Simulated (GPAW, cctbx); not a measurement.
# How far are the atoms of Cr2FeB2 from free atoms?

Question: by how much does bonding change the X-ray structure factors of Cr2FeB2, how firmly does DFT give the change, and what does a routine refinement make of it?

The start was made by putting kin elements into a known structure type; the compound need not exist, or be stable, in this form. All numbers below are calculated.

## 1. Relax the structure

The density hangs on the geometry, so cell and atoms are relaxed first, with the symmetry held. The cutoff is set higher than for the density because stress converges slowly with plane waves.

Settings: GPAW 26.7.0, PBE, 670 eV, 6×4×4 k-points (along the axes of the calculation cell), Fermi–Dirac width 0.1 eV, spin-polarised, BFGS to 0.03 eV/Å.

```text
cell
1.0
     0.000000000    0.000000000    3.158000000
     5.389000000    0.000000000    0.000000000
     0.000000000    5.389000000    0.000000000
Fe Cr B
2 4 4
Direct
0.000000000 0.000000000 0.000000000
0.000000000 0.500000000 0.500000000
0.500000000 0.822200000 0.677800000
0.500000000 0.177800000 0.322200000
0.500000000 0.322200000 0.822200000
0.500000000 0.677800000 0.177800000
0.000000000 0.393000000 0.107000000
0.000000000 0.607000000 0.893000000
0.000000000 0.893000000 0.393000000
0.000000000 0.107000000 0.607000000
```

```console
$ OMP_NUM_THREADS=1 mpirun -n 4 gpaw python run.py > gpaw.log
```

```text
BFGS:    0      -86.096840        2.020363
BFGS:    1      -86.285791        1.069863
BFGS:    2      -86.404988        0.823672
BFGS:    3      -86.434064        0.757594
...
BFGS:   15      -86.669293        0.168257
BFGS:   16      -86.672829        0.044635
BFGS:   17      -86.672876        0.003496
cell  2.9517 5.4773 5.4773  90.00 90.00 90.00
volume 88.554 A^3, largest force 0.002 eV/A, largest stress 0.05 GPa
```

After 17 steps the volume has changed by -3.4 % and the energy by -0.576 eV; the largest stress left is 0.05 GPa. It took 20 min on 4 cores of Arm Neoverse V1 (shared host), peak memory 1.6 GiB.

Relaxed structure: P4/mbm (no. 127), a = 5.4773 Å, b = 5.4773 Å, c = 2.9517 Å, α = 90.00°, β = 90.00°, γ = 90.00°.

| atom | mult. | x | y | z |
| --- | --- | --- | --- | --- |
| Fe1 | 2 | 0 | 0 | 0 |
| Cr1 | 4 | 0.8249 | 0.6751 | 1/2 |
| B1 | 4 | 0.3840 | 0.1160 | 0 |

## 2. The all-electron density

X-rays see the whole electron density, so the PAW density is rebuilt with its core regions. Subtracting spherical free atoms from the same code cancels the cores and leaves the deformation density Δρ, the part due to bonding.

Settings: PBE, 550 eV, 8×4×4 k-points (along the axes of the calculation cell), Fermi–Dirac width 0.1 eV, spin-polarised; primitive cell of 10 atoms.

```console
$ OMP_NUM_THREADS=1 mpirun -n 4 gpaw python run.py > gpaw.log
```

```text
|iter:   1|       0s |  -86.059255 | +0.47 |       | +17.9887|
|iter:   2|       3s |  -85.254603 | -1.17 | -0.55 | +17.5331|
|iter:   3|       6s |  -89.460667 | -0.56 | -0.59 | +14.4979|
...
|iter:  17|      52s |  -86.467577c| -6.47 | -3.93 |  +4.3945|
|iter:  18|      55s |  -86.467578c| -7.15 | -4.47c|  +4.3959|
|iter:  19|      59s |  -86.467580c| -7.67c| -4.88c|  +4.3957|
```

```text
grid (32, 60, 60)  electrons 168.000  moved by bonding 2.098 e
deformation density beyond 0.5 A of the nuclei: max 0.105, min -0.417 e/A^3
atom        x       y       z   Voronoi charge  moment
Fe1    0.0000  0.0000  0.0000     -0.113       1.47
Fe2    0.0000  0.5000  0.5000     -0.113       1.47
Cr3    0.5000  0.8250  0.6750      0.379       0.39
Cr4    0.5000  0.1750  0.3250      0.379       0.39
Cr5    0.5000  0.3250  0.8250      0.379       0.39
Cr6    0.5000  0.6750  0.1750      0.379       0.39
B 7    0.0000  0.3840  0.1160     -0.322      -0.02
B 8    0.0000  0.6160  0.8840     -0.322      -0.02
B 9    0.0000  0.8840  0.3840     -0.322      -0.02
B 10   0.0000  0.1160  0.6160     -0.322      -0.02
mean inner potential of superposed free atoms 28.767 V
total magnetic moment 4.396 muB
```

Deformation density in a plane through the shortest contact of the B atom at the origin, in 0.01 e/Å³ (clipped at ±99); x from -1.6 to 3.4 Å, y from 2.4 down to -2.4 Å:

```text
-10  -4   3   5   3   1   3   7   7   3   1   3   5   3  -4 -10
-46 -10  -2   3   4   4   4   5   5   4   4   4   3  -2 -10 -46
  .   . -15  -3   2   3   3   3   3   3   3   2  -3 -15   .   .
  .   2  -9  -1   3   4   3   3   3   3   4   3  -1  -9   2   .
-27 -10   1   4   4   3   4   6   6   4   3   4   4   1 -10 -27
 -5  -1   4   4   4   .   3   8   8   3   .   4   4   4  -1  -5
  1   2   4   3   .   .   .   9   9   .   .   .   3   4   2   1
 -5  -1   4   4   4   .   3   8   8   3   .   4   4   4  -1  -5
-27 -10   1   4   4   3   4   6   6   4   3   4   4   1 -10 -27
  .   2  -9  -1   3   4   3   3   3   3   4   3  -1  -9   2   .
  .   . -15  -3   2   3   3   3   3   3   3   2  -3 -15   .   .
-46 -10  -2   3   4   4   4   5   5   4   4   4   3  -2 -10 -46
-10  -4   3   5   3   1   3   7   7   3   1   3   5   3  -4 -10
```

Atoms in or within 0.15 Å of the plane: B (0.0, 0.0), B (1.8, 0.0) Å. Dots mark points within about 0.45 Å of a nucleus; large values next to them are atomic features.

B gains most (-0.32 e) and Cr loses most (+0.38 e), as electronegativity suggests. Such charges fall far short of formal ones, since overlapping free atoms already put density on their neighbours. Along the shortest contact from the B atom at the map's origin, B–B at 1.80 Å, Δρ is +0.10 e/Å³ at the midpoint: a bond charge, the mark of covalency. At the midpoints of other shortest contacts it is +0.03 (Cr–B, 2.19 Å), +0.04 (Fe–B, 2.20 Å), +0.04 (Fe–Cr, 2.50 Å) and +0.02 (Cr–Cr, 2.71 Å) e/Å³. Point values carry grid noise of about 0.01 e/Å³. The cell's moment is 4.40 μB; the largest inside an atomic sphere is 1.47 μB. The run needed 19 iterations, 73 s.

## 3. Structure factors

The Fourier components of Δρ, added to those of the free atoms, give the static X-ray structure factors; the Mott–Bethe relation turns them into the Fourier components V of the potential that fast electrons feel.

```text
static structure factors of the conventional cell: F in electrons, V (Mott-Bethe) in volts
   h  k  l      d  |F| table  |F| free   |F| DFT   change   |V| free  |V| DFT  change %
   1  1  0  3.8730    20.046    20.145    20.160    0.015     0.753    0.741     -1.6
   0  0  1  2.9517    22.874    22.499    20.819   -1.680     0.677    1.434    111.9
   2  0  0  2.7386     1.797     1.646     0.885   -0.761     0.226    0.522    130.6
   2  1  0  2.4495    45.202    44.854    43.707   -1.147     3.443    3.799     10.3
   1  1  1  2.3476    48.163    47.865    47.375   -0.490     3.644    3.784      3.8
   2  0  1  2.0076    76.848    76.445    75.753   -0.692     7.151    7.296      2.0
   2  2  0  1.9365    58.841    58.530    58.013   -0.517     5.231    5.331      1.9
   2  1  1  1.8850    52.019    51.846    51.287   -0.559     5.623    5.726      1.8
   3  1  0  1.7321    65.150    64.899    64.300   -0.599     6.015    6.108      1.5
   2  2  1  1.6192    12.691    12.574    12.721    0.147     0.876    0.856     -2.3
   3  2  0  1.5191    13.218    13.225    13.079   -0.147     1.816    1.834      1.0
   3  1  1  1.4939     9.560     9.465     9.546    0.081     0.941    0.932     -1.0
   0  0  2  1.4759    93.722    93.598    92.714   -0.884     8.388    8.488      1.2
   1  1  2  1.3791    14.964    14.872    14.886    0.013     0.615    0.613     -0.2
```

The largest X-ray change is -1.68 e on 001, 7.5 % of |F|. For electrons V goes as (Z − F)/g², so a change of F counts against Z − F, which is small at low angle and wherever the atoms' terms cancel: |V| of 200 moves by +130.6 % (0.23 to 0.52 V) against -46.2 % in |F|. The last three rows still change by up to 0.88 e; the table stops while the angles are still low. The tabulated Hartree–Fock atoms differ from the free DFT atoms by up to 0.40 e, so the choice of reference atom matters too.

## 4. The functional ladder

The same geometry is run with other functionals, to see whether the bonding signal is larger than the spread between approximations. Free atoms are LDA for LDA and PBE otherwise. Any other changed setting is in the row's label.

```csv
run,ΔF 001 (e),ΔF 210 (e),ΔF 200 (e),q(B) (e),moved (e),time
PBE,-1.680,-1.147,-0.761,-0.322,2.098,73 s
LDA,-1.714,-1.144,-0.771,-0.320,2.067,2.1 min
RPBE,-1.663,-1.135,-0.755,-0.323,2.081,73 s
```

At the base's settings ΔF(001) spans -1.714 to -1.663 e, a spread of 3 % of the PBE value; over the three listed reflections the spread is at most 3 %, so sign and size hold across the functionals. The magnetic state differs between the runs (cell moments PBE 4.40, LDA 3.77, RPBE 4.58 μB), and that enters the spread. Times are from shared hosts.

## 5. Refining ordinary atoms against data with bonding

Routine crystallography fits spherical atoms. To see the bias, intensities are simulated from tabulated atoms plus the DFT change ΔF, so that bonding alone can misfit (5506 reflections of the full sphere, merged to the counts below, to 0.4 Å, 1 % proportional noise plus counting noise, assumed isotropic U as listed, Δρ smeared by the mean U) and refined with cctbx over different ranges.

```
                    range  data      R1  GooF  U Fe1 (true 0.0032)  U Cr1 (true 0.0033)  U B1 (true 0.005)  largest shift (Å)  Δρ max, min (e/Å³)
                 all data   434  0.0052  1.34               0.0032               0.0032             0.0052             0.0006         0.23, -0.53
 low resolution, d > 0.84    56  0.0051  2.18               0.0026               0.0028             0.0045             0.0009         0.15, -0.13
     high order, d < 0.75   360  0.0047  1.03               0.0032               0.0033             0.0052             0.0006         0.28, -0.33
occupancies free, d > 0.7    90  0.0044  1.49               0.0032               0.0028             0.0053             0.0005         0.09, -0.14
```

With all data GooF is 1.34, so the misfit of spherical atoms stands above the noise; the top residual peak lies 0.99 Å from B and 1.24 Å from Fe, between them. U of Fe1 is off by -19 % at low resolution and by +0 % from high-order data, where mostly the cores scatter (GooF 1.03). With Fe1 held at 1 and the scale free, the other occupancies refine to Cr1 0.989(0.002) and B1 1.010(0.008), on sites that are all full: they absorb part of the misfit, and only ratios to the fixed site mean anything.

## 6. Answer

Bonding moves 2.10 e in the primitive cell of Cr2FeB2 and changes the structure factors of the conventional cell in the table above by at most 1.68 e (001, 7.5 %). The shortest bond, B–B, has Δρ = +0.10 e/Å³ at its midpoint, a covalent bond charge. At the base's settings ΔF(001) spans -1.714 to -1.663 e, a spread of 3 % of the PBE value; over the three listed reflections the spread is at most 3 %, so sign and size hold across the functionals. With all data GooF is 1.34, so the misfit of spherical atoms stands above the noise. Limits: static density, frozen cores, no spin–orbit coupling; a ferromagnetic start is the only order tried, and the real ground state may be antiferromagnetic or insulating.

[Outputs are excerpts: Python notices, other lines and further rows are left out; steps that failed or that the build refused (PBEsol, TPSS) are not shown.]

[Logs are printed without paths, hosts, clocks, repeated set-up lines and the standing remarks that a program may print on its own settings, such as how far it seeks lower states.]
